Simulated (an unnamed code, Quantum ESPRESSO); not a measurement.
# Tuning the work function of Au(111), part 4 of 9

Aim: how a monolayer of each of several elements shifts the work function of Au(111).

Quantum ESPRESSO 7.5; plane-wave DFT, PBE, GBRV ultrasoft pseudopotentials; geometry by the unnamed code with PAW datasets.

So far. Step 4 (Projections on atomic orbitals, clean face): The atomic orbitals miss 0.1 % of the occupied states; for empty states the projections can miss much more. Step 5 (Geometry from the unnamed code, Cl overlayer): The relaxation lowers the energy by 184 meV an atom. Held were the atoms numbered 1, 2 and 3; the forces quoted are those on the free ones.

## (6) Self-consistent run, Cl overlayer

Level of this step: plane-wave DFT, PBE, GBRV ultrasoft pseudopotentials (Quantum ESPRESSO 7.5).

Cl.esm.in

```
&control
  prefix = 'Cl.esm'
  outdir = './out'
  pseudo_dir = './pseudo'
  calculation = 'scf'
  tprnfor = .true.
/
&system
  ibrav = 0
  nat = 6
  ntyp = 2
  ecutwfc = 40
  ecutrho = 200
  occupations = 'smearing'
  smearing = 'mv'
  degauss = 0.02
  assume_isolated = 'esm'
  esm_bc = 'bc1'
/
&electrons
  conv_thr = 1e-07
  mixing_beta = 0.4
  electron_maxstep = 120
  mixing_mode = 'local-TF'
/
ATOMIC_SPECIES
  Au  196.9666  au_pbe_v1.uspp.F.UPF
  Cl  35.4500  cl_pbe_v1.4.uspp.F.UPF
CELL_PARAMETERS angstrom
  2.88499566719813 0.00000000000000 0.00000000000000
  1.44249783359907 2.49847953760162 0.00000000000000
  0.00000000000000 0.00000000000000 28.42235639320000
ATOMIC_POSITIONS crystal
  Au  0.666666666667 0.666666666667 -0.213404085646
  Au  0.000000000000 0.000000000000 -0.130526048846
  Au  0.333333333333 0.333333333333 -0.047648012046
  Au  0.666666666667 0.666666666667 0.038850851042
  Au  0.000000000000 -0.000000000000 0.124397287549
  Cl  0.333333333333 0.333333333333 0.213404085646
K_POINTS automatic
  12 12 1 0 0 0
```

Launch:

```sh
$ OMP_NUM_THREADS=1 mpirun -n 4 pw.x -nk 4 -in Cl.esm.in > Cl.esm.out
```

Log:

```text
[banner, memory and clock lines left out]
Program PWSCF v.7.5 starts

          URL

     Message from routine setup:
     using ibrav=0 with symmetry is DISCOURAGED, use correct ibrav instead

     G-vector sticks info

     bravais-lattice index     =            0
     lattice parameter (alat)  =       5.4519  a.u.
     unit-cell volume          =    1382.5398 (a.u.)^3
     number of atoms/cell      =            6
     number of atomic types    =            2
     number of electrons       =        62.00
     number of Kohn-Sham states=           37
     kinetic-energy cutoff     =      40.0000  Ry
     charge density cutoff     =     200.0000  Ry
     scf convergence threshold =      1.0E-07
     mixing beta               =       0.4000
     number of iterations used =            8  local-TF  mixing
     Exchange-correlation=  SLA  PW   PBX  PBC
                           (   1   4   3   4   0   0   0)

     Effective Screening Medium Method
     Boundary Conditions: Vacuum-Slab-Vacuum
     total charge in unit cell        =   0.0000
     grid points for fit at edges     =        4

     celldm(1)=   5.451852  celldm(2)=   0.000000  celldm(3)=   0.000000
     celldm(4)=   0.000000  celldm(5)=   0.000000  celldm(6)=   0.000000

     crystal axes: (cart. coord. in units of alat)
               a(1) = (   1.000000   0.000000   0.000000 )
               a(2) = (   0.500000   0.866025   0.000000 )
               a(3) = (   0.000000   0.000000   9.851785 )

     reciprocal axes: (cart. coord. in units 2 pi/alat)
               b(1) = (  1.000000 -0.577350  0.000000 )
               b(2) = (  0.000000  1.154701  0.000000 )
               b(3) = (  0.000000  0.000000  0.101504 )

     PseudoPot. # 1 for Au read from file:
     ./pseudo/au_pbe_v1.uspp.F.UPF
     Pseudo is Ultrasoft + core correction, Zval = 11.0
     Generated by new atomic code, or converted to UPF format
     Using radial grid of  985 points,  7 beta functions with:
                l(1) =   0
                l(2) =   0
                l(3) =   1
                l(4) =   1
                l(5) =   2
                l(6) =   2
                l(7) =   3
     Q(r) pseudized with  6 coefficients,  rinner =    1.900   1.900   1.900
                                                       1.900   1.900   1.900
                                                       1.900

     PseudoPot. # 2 for Cl read from file:
     ./pseudo/cl_pbe_v1.4.uspp.F.UPF
     Pseudo is Ultrasoft + core correction, Zval =  7.0
     Generated by new atomic code, or converted to UPF format
     Using radial grid of  909 points,  6 beta functions with:
                l(1) =   0
                l(2) =   0
                l(3) =   1
                l(4) =   1
                l(5) =   2
                l(6) =   2
     Q(r) pseudized with  8 coefficients,  rinner =    1.300   1.300   1.300
                                                       1.300   1.300

     atomic species   valence    mass     pseudopotential
     Au               11.00   196.96660     Au( 1.00)
     Cl                7.00    35.45000     Cl( 1.00)

      6 Sym. Ops. (no inversion) found

   Cartesian axes

     site n.     atom                  positions (alat units)
         1        Au     tau(   1) = (   1.0000000   0.5773503  -2.1024111  )
         2        Au     tau(   2) = (   0.0000000   0.0000000  -1.2859145  )
         3        Au     tau(   3) = (   0.5000000   0.2886751  -0.4694180  )
         4        Au     tau(   4) = (   1.0000000   0.5773503   0.3827502  )
         5        Au     tau(   5) = (   0.0000000   0.0000000   1.2255353  )
         6        Cl     tau(   6) = (   0.5000000   0.2886751   2.1024111  )

     number of k points=    19  Marzari-Vanderbilt smearing, width (Ry)=  0.0200
                       cart. coord. in units 2pi/alat
        k(    1) = (   0.0000000   0.0000000   0.0000000), wk =   0.0138889
        k(    2) = (   0.0000000   0.0962250   0.0000000), wk =   0.0833333
        k(    3) = (   0.0000000   0.1924501   0.0000000), wk =   0.0833333
        k(    4) = (   0.0000000   0.2886751   0.0000000), wk =   0.0833333
        k(    5) = (   0.0000000   0.3849002   0.0000000), wk =   0.0833333
        k(    6) = (   0.0000000   0.4811252   0.0000000), wk =   0.0833333
        k(    7) = (   0.0000000  -0.5773503   0.0000000), wk =   0.0416667
        k(    8) = (   0.0833333   0.1443376   0.0000000), wk =   0.0833333
        k(    9) = (   0.0833333   0.2405626   0.0000000), wk =   0.1666667
        k(   10) = (   0.0833333   0.3367877   0.0000000), wk =   0.1666667
        k(   11) = (   0.0833333   0.4330127   0.0000000), wk =   0.1666667
        k(   12) = (   0.0833333  -0.6254628   0.0000000), wk =   0.1666667
        k(   13) = (   0.1666667   0.2886751   0.0000000), wk =   0.0833333
        k(   14) = (   0.1666667   0.3849002   0.0000000), wk =   0.1666667
        k(   15) = (   0.1666667  -0.6735753   0.0000000), wk =   0.1666667
        k(   16) = (   0.1666667  -0.5773503   0.0000000), wk =   0.0833333
        k(   17) = (   0.2500000  -0.7216878   0.0000000), wk =   0.0833333
        k(   18) = (   0.2500000  -0.6254628   0.0000000), wk =   0.1666667
        k(   19) = (   0.3333333  -0.5773503   0.0000000), wk =   0.0277778

     Dense  grid:    66193 G-vectors     FFT dimensions: (  25,  25, 243)

     Smooth grid:    46885 G-vectors     FFT dimensions: (  24,  24, 225)

     Check: negative core charge=   -0.000006

     Initial potential from superposition of free atoms

     starting charge      61.9994, renormalised to      62.0000

     negative rho (up, down):  1.545E-02 0.000E+00
     Starting wfcs are   49 randomized atomic wfcs

     Self-consistent Calculation

     iteration #  1     ecut=    40.00 Ry     beta= 0.40
     Davidson diagonalization with overlap
     ethr =  1.00E-02,  avg # of iterations =  7.1

     negative rho (up, down):  1.859E-02 0.000E+00

     total energy              =    -608.09466024 Ry
     estimated scf accuracy    <       2.37527963 Ry

     iteration #  2     ecut=    40.00 Ry     beta= 0.40
     Davidson diagonalization with overlap
     ethr =  3.83E-03,  avg # of iterations =  1.0

     negative rho (up, down):  4.388E-02 0.000E+00

     total energy              =    -607.84654671 Ry
     estimated scf accuracy    <       1.89711221 Ry

     iteration #  3     ecut=    40.00 Ry     beta= 0.40
     Davidson diagonalization with overlap
     ethr =  3.06E-03,  avg # of iterations =  1.6

     negative rho (up, down):  2.575E-02 0.000E+00

[...]
-5.7150  -4.5284  -2.1589  -0.2331   0.4869

          k = 0.0000 0.3849 0.0000 (  5922 PWs)   bands (ev):

   -20.3412 -13.0597 -12.6299 -12.3845 -12.1269 -11.9297 -11.8249 -11.4781
   -10.9200 -10.6739 -10.4204 -10.2719 -10.1568 -10.1431  -9.7768  -9.6527
    -9.6239  -9.1775  -9.0895  -8.9702  -8.6906  -8.5573  -8.5093  -8.4916
    -8.3608  -8.2461  -8.1860  -8.0539  -8.0139  -7.8573  -6.9226  -6.0229
    -5.4840  -3.8145  -1.0108   0.6694   0.7754

          k = 0.0000 0.4811 0.0000 (  5864 PWs)   bands (ev):

   -19.9082 -12.8981 -12.6577 -12.4226 -12.3138 -12.1215 -11.9823 -11.7019
   -11.0881 -10.8174 -10.6225 -10.5646 -10.2729  -9.9403  -9.7021  -9.5540
    -9.0477  -8.9758  -8.5896  -8.4160  -8.1289  -8.1037  -8.0223  -7.9167
    -7.8157  -7.6865  -7.6448  -7.5656  -7.3234  -6.8664  -6.2334  -5.9709
    -4.4388  -2.7580  -2.1884  -1.4845  -0.6239

          k = 0.0000-0.5774 0.0000 (  5804 PWs)   bands (ev):

   -19.7308 -12.8941 -12.7213 -12.4516 -12.3835 -12.1991 -12.0371 -11.7859
   -11.2652 -10.9408 -10.7062 -10.6431 -10.3167  -9.7558  -9.7341  -9.4275
    -9.0552  -8.7596  -8.3898  -8.3894  -8.0333  -7.9259  -7.8459  -7.7465
    -7.6594  -7.4529  -7.3646  -7.3638  -6.3088  -6.0363  -5.1251  -4.7840
    -4.5562  -4.1633  -2.4992  -1.9138  -1.5298

          k = 0.0833 0.1443 0.0000 (  5981 PWs)   bands (ev):

   -21.3724 -14.7152 -13.9153 -13.0097 -12.5511 -12.4773 -11.0292 -10.8831
   -10.7949 -10.5833 -10.5148 -10.3591 -10.2064 -10.1867 -10.1348 -10.0957
   -10.0630  -9.9090  -9.7798  -9.6785  -9.5746  -9.2978  -9.2149  -9.0010
    -8.8360  -8.7465  -8.4353  -8.2313  -8.0177  -7.8731  -7.0587  -6.3668
    -5.3691  -5.3152  -3.5279  -1.1624  -0.4060

          k = 0.0833 0.2406 0.0000 (  5932 PWs)   bands (ev):

   -21.0112 -13.9789 -13.2445 -12.4250 -12.0522 -11.9003 -11.3337 -11.0933
   -11.0107 -10.8945 -10.6218 -10.4636 -10.3358 -10.2537 -10.1085 -10.0369
    -9.8886  -9.6317  -9.5942  -9.4203  -9.3468  -9.1867  -9.0611  -8.9398
    -8.7075  -8.6672  -8.4343  -8.1915  -8.0494  -7.5993  -7.4945  -6.4014
    -5.7608  -4.7202  -2.5690  -0.5378   0.1930

          k = 0.0833 0.3368 0.0000 (  5910 PWs)   bands (ev):

   -20.5377 -13.1738 -12.6424 -12.2026 -11.9542 -11.7065 -11.5849 -11.3016
   -10.9804 -10.7787 -10.6662 -10.3784 -10.2723 -10.1567 -10.0728  -9.9610
    -9.7388  -9.5111  -9.4178  -9.2085  -9.0714  -8.8663  -8.6958  -8.5709
    -8.3947  -8.3576  -8.1826  -8.0982  -8.0007  -7.8945  -7.0638  -6.1790
    -5.7331  -4.0833  -1.3394   0.3709   1.0740

          k = 0.0833 0.4330 0.0000 (  5883 PWs)   bands (ev):

   -20.0584 -12.7916 -12.4716 -12.2657 -12.1569 -11.9194 -11.7728 -11.5541
   -11.0129 -10.7400 -10.4887 -10.4160 -10.2643 -10.1356  -9.9255  -9.6171
    -9.5316  -9.1820  -9.0093  -8.9139  -8.5638  -8.5158  -8.4667  -8.2823
    -8.0432  -7.9677  -7.8144  -7.5150  -7.3596  -7.0992  -6.5058  -6.2054
    -4.7605  -3.1132  -0.9715  -0.4203   0.3696

          k = 0.0833-0.6255 0.0000 (  5845 PWs)   bands (ev):

   -19.7398 -12.7562 -12.5799 -12.3191 -12.2623 -12.0529 -11.8723 -11.7031
   -11.1573 -10.9290 -10.7128 -10.5662 -10.3068 -10.0339  -9.6745  -9.5887
    -9.1780  -8.8784  -8.7297  -8.3795  -8.2968  -8.1592  -8.0156  -7.9702
    -7.8753  -7.7620  -7.6183  -7.2303  -6.6752  -6.0196  -5.5142  -4.8006
    -3.7433  -3.3353  -2.3790  -1.7180  -1.3713

          k = 0.1667 0.2887 0.0000 (  5921 PWs)   bands (ev):

   -20.6076 -13.1936 -12.6098 -11.9903 -11.6190 -11.5757 -11.3593 -11.2875
   -11.1146 -10.9811 -10.8061 -10.6424 -10.5730 -10.3969 -10.2841  -9.9544
    -9.8404  -9.7149  -9.4980  -9.1328  -9.0974  -8.9401  -8.7389  -8.5389
    -8.3512  -8.3094  -8.1472  -8.0955  -8.0322  -7.8545  -7.0790  -6.4168
    -5.7896  -4.1432  -1.4517   0.2417   0.9428

          k = 0.1667 0.3849 0.0000 (  5913 PWs)   bands (ev):

   -20.1463 -12.5315 -12.2191 -11.9604 -11.8026 -11.6117 -11.4230 -11.2105
   -11.0051 -10.9197 -10.7057 -10.5712 -10.3991 -10.2253 -10.1050 -10.0446
    -9.8793  -9.7287  -9.4473  -9.2340  -9.0998  -8.9231  -8.6341  -8.4253
    -8.0038  -7.9617  -7.8379  -7.4743  -7.2575  -7.0960  -6.9141  -6.1635
    -4.8258  -3.2414  -0.2588   0.7315   1.1373

          k = 0.1667-0.6736 0.0000 (  5876 PWs)   bands (ev):

   -19.7576 -12.3944 -12.2619 -11.9857 -11.8644 -11.7377 -11.5415 -11.3674
   -11.0668 -10.8612 -10.7407 -10.5049 -10.3014 -10.1661 -10.0402  -9.8249
    -9.5682  -9.4000  -9.1859  -9.0757  -8.7413  -8.6372  -8.5758  -8.2684
    -7.9292  -7.8904  -7.6990  -7.3858  -7.1647  -6.0244  -5.5579  -4.6797
    -3.3806  -2.0538  -1.7705  -1.2322  -0.3512

          k = 0.1667-0.5774 0.0000 (  5872 PWs)   bands (ev):

   -19.6009 -12.3954 -12.3265 -12.0493 -11.8727 -11.7882 -11.5399 -11.4524
   -11.0819 -11.0036 -10.8223 -10.4808 -10.2794 -10.2308  -9.9251  -9.6439
    -9.5802  -9.1786  -9.0073  -8.8717  -8.5742  -8.4488  -8.1724  -8.1422
    -8.0428  -7.9325  -7.7930  -7.4783  -7.1148  -4.4826  -4.2375  -3.8463
    -3.4586  -3.0733  -2.1883  -1.4391  -1.2991

          k = 0.2500-0.7217 0.0000 (  5889 PWs)   bands (ev):

   -19.7664 -12.1156 -12.0474 -11.7782 -11.6195 -11.4239 -11.3433 -11.1589
   -10.9947 -10.8613 -10.7898 -10.5307 -10.4915 -10.3137 -10.0540  -9.9328
    -9.8751  -9.7280  -9.5445  -9.3328  -9.0461  -8.9335  -8.7375  -8.2972
    -8.1313  -7.8731  -7.7304  -7.5974  -7.1542  -6.0175  -5.5308  -4.6423
    -3.3776  -1.9828  -0.5028  -0.4081   0.1938

          k = 0.2500-0.6255 0.0000 (  5886 PWs)   bands (ev):

   -19.5247 -12.0491 -11.9760 -11.6625 -11.5306 -11.4701 -11.2675 -11.1978
   -11.0125 -10.9182 -10.7392 -10.5674 -10.3397 -10.2620 -10.0048  -9.9186
    -9.7067  -9.6010  -9.4926  -9.2146  -9.0208  -8.8843  -8.5814  -8.4346
    -8.1361  -8.0266  -7.8888  -7.7675  -7.0623  -4.5504  -3.8556  -2.9147
    -2.7486  -2.0515  -1.8116  -1.0471  -0.5176

          k = 0.3333-0.5774 0.0000 (  5904 PWs)   bands (ev):

   -19.4366 -11.7830 -11.7752 -11.7572 -11.3212 -11.2975 -11.2787 -11.0929
   -11.0853 -10.9297 -10.5095 -10.4081 -10.3944 -10.2189 -10.1096  -9.8724
    -9.8668  -9.8643  -9.3415  -9.2947  -9.1321  -9.0527  -9.0029  -8.2744
    -8.1489  -8.1335  -8.0434  -7.9426  -7.0211  -3.1093  -3.0974  -3.0400
    -2.5168  -2.4829  -1.2729  -0.8592  -0.8388

     the Fermi energy is    -5.9508 ev

!    total energy              =    -608.15162171 Ry
     estimated scf accuracy    <       0.00000002 Ry
     smearing contrib. (-TS)   =      -0.00043034 Ry
     internal energy E=F+TS    =    -608.15119137 Ry

     The total energy is F=E-TS. E is the sum of the following terms:
     one-electron contribution =   16339.48461438 Ry
     hartree contribution      =   -8143.04392162 Ry
     xc contribution           =    -320.58662625 Ry
     ewald contribution        =   -8484.00525788 Ry

     convergence has been achieved in  36 iterations

     negative rho (up, down):  1.554E-02 0.000E+00

     Forces acting on atoms (cartesian axes, Ry/au):

     atom    1 type  1   force =     0.00000000    0.00000000   -0.01880479
     atom    2 type  1   force =     0.00000000    0.00000000    0.00519299
     atom    3 type  1   force =    -0.00000000   -0.00000000    0.01352909
     atom    4 type  1   force =     0.00000000    0.00000000    0.00038912
     atom    5 type  1   force =     0.00000000    0.00000000    0.00039785
     atom    6 type  2   force =     0.00000000    0.00000000   -0.00064517

     Total force =     0.023756     Total SCF correction =     0.000416

     XML data file, charge density, pseudopotentials, collected wavefunctions

Note: The following floating-point exceptions are signalling: IEEE_DIVIDE_BY_ZERO IEEE_UNDERFLOW_FLAG IEEE_DENORMAL
Note: The following floating-point exceptions are signalling: IEEE_DIVIDE_BY_ZERO IEEE_UNDERFLOW_FLAG IEEE_DENORMAL
Note: The following floating-point exceptions are signalling: IEEE_DIVIDE_BY_ZERO IEEE_UNDERFLOW_FLAG IEEE_DENORMAL
Note: The following floating-point exceptions are signalling: IEEE_DIVIDE_BY_ZERO IEEE_UNDERFLOW_FLAG IEEE_DENORMAL
```

Read from the output:

```
free energy                                                    : -8274.3243 eV
Fermi energy                                                   : -5.951 eV
vacuum line at the lower end of the cell, over the Fermi level : 5.196 eV
vacuum line at the upper end of the cell, over the Fermi level : 6.706 eV
```

The potential energy, planar mean oscillates, so the rows of the table below give means over windows of 2.46 Å about each position, cut where the curve ends. Its maxima inside the range that stand out by 2 % of the span (Å: eV): -6.1: -1.84, -4.9: 0.429, -3.7: -2.19, -2.6: 0.332, -1.4: -2.10, -0.1: 1.06, 1.1: -2.12, 2.3: 1.11, 3.5: -1.85, 4.9: 3.31. Its minima: -6.4: -2.51, -5.6: -2.70, -4.1: -3.00, -3.3: -3.01, -1.8: -2.92, -0.9: -2.90, 0.7: -2.88, 1.5: -2.89, 3.2: -2.55, 4.0: -2.64, 6.1: -18.5.

Electrostatic potential energy of an electron; zero at the Fermi level. The potential energy, planar mean by z; means over each step:

```csv
z (Å),"potential energy, planar mean (eV)"
-12.92,5.20
-10.46,5.19
-8.00,3.96
-5.54,-1.62
-3.08,-1.88
-0.62,-1.54
1.84,-1.48
4.30,-0.400
6.76,-2.80
9.22,6.69
11.68,6.71
14.14,6.71
```

The covered face stands at 6.71 eV against 5.33 eV when clean.

Inside the slab this potential holds the local part of the pseudopotentials, which can be repulsive at the nuclei; only its value in the vacuum has a meaning of its own.

[end of part 4 of 9]

[Logs are printed without paths, hosts, clocks, repeated set-up lines and the standing remarks that a program may print on its own settings, such as how far it seeks lower states.]

[Hosts, paths, dates, database ids (printed as entryN), source tags and the programs' standing remarks are cut or masked in the printed files.]

[Maps of the electrostatic potential energy from the unnamed code leave out the sawtooth potential of an applied field or a dipole correction, so their vacuum need not be flat; planar profiles and work functions include it.]
